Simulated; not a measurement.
Records of electronic-structure calculations.

```cif
data_sns
_symmetry_space_group_name_H-M 'P 1'
_symmetry_Int_Tables_number 1
_cell_length_a 3.7408
_cell_length_b 3.7408
_cell_length_c 28.0867
_cell_angle_alpha 90.000
_cell_angle_beta 90.000
_cell_angle_gamma 120.000
_cell_volume 340.37
loop_
_atom_site_label
_atom_site_type_symbol
_atom_site_fract_x
_atom_site_fract_y
_atom_site_fract_z
_atom_site_occupancy
S1 S 0.66667 0.33333 0.30263 1
Sn2 Sn 0.33333 0.66667 0.35445 1
S3 S 0.00000 0.00000 0.45999 1
Sn4 Sn 0.66667 0.33333 0.51248 1
S5 S 0.66667 0.33333 0.64497 1
Sn6 Sn 0.33333 0.66667 0.69737 1
_calc_subject 'Simulated STM of honeycomb SnS, 3 layers, AB'
_calc_method 'plane-wave DFT, PBE-D3(BJ), built-in PAW; Tersoff-Hamann images (and 4 further levels or steps)'
_calc_program 'unnamed code'
_calc_settings_of_one_run 'cutoff 420 eV, 18×18×1 k-mesh, smearing width 0.05 eV, surface honeycomb SnS, 3 layers, AB, biases (-1, -1.5, -2.5, 1, 1.5, 2.5) V, heights (2.5, 4) Å'
_calc_cost '7 runs, 7.3 min in all on 4 threads of Intel Xeon Platinum 8259CL at 2.50GHz (Skylake/Cascade Lake), shared host (the runs of this entry)'
_calc_notes 'The program’s warnings: published levels not confirmed and xc potential rough in thin density. Spin-orbit coupling is left out, which matters for the bands of elements this heavy.'
_calc_filled_states_sample_bias_minus_1_v_setpoint_the_mean_density_at_2p5_a 'corrugation 0.27 Å, highest over Sn'
_calc_filled_states_sample_bias_minus_1_v_setpoint_the_mean_density_at_4_a 'corrugation 0.054 Å, highest over Sn'
_calc_filled_states_sample_bias_minus_1p5_v_setpoint_the_mean_density_at_2p5_a 'corrugation 0.27 Å, highest over Sn'
_calc_filled_states_sample_bias_minus_1p5_v_setpoint_the_mean_density_at_4_a 'corrugation 0.055 Å, highest over Sn'
_calc_filled_states_sample_bias_minus_2p5_v_setpoint_the_mean_density_at_2p5_a 'corrugation 0.67 Å, highest over Sn'
_calc_filled_states_sample_bias_minus_2p5_v_setpoint_the_mean_density_at_4_a 'corrugation 0.19 Å, highest over Sn'
_calc_empty_states_sample_bias_plus_1_v_setpoint_the_mean_density_at_2p5_a 'corrugation 1.00 Å, highest 2.2 Å off the nearest upper atom (Sn)'
_calc_empty_states_sample_bias_plus_1_v_setpoint_the_mean_density_at_4_a 'corrugation 0.25 Å, highest 2.2 Å off the nearest upper atom (Sn)'
_calc_empty_states_sample_bias_plus_1p5_v_setpoint_the_mean_density_at_2p5_a 'corrugation 0.60 Å, highest 2.2 Å off the nearest upper atom (Sn)'
_calc_empty_states_sample_bias_plus_1p5_v_setpoint_the_mean_density_at_4_a 'corrugation 0.11 Å, highest 2.2 Å off the nearest upper atom (Sn)'
```

[Logs are printed without paths, hosts, clocks, repeated set-up lines and the standing remarks that a program may print on its own settings, such as how far it seeks lower states.]

[Hosts, paths, dates, database ids (printed as entryN), source tags and the programs' standing remarks are cut or masked in the printed files.]
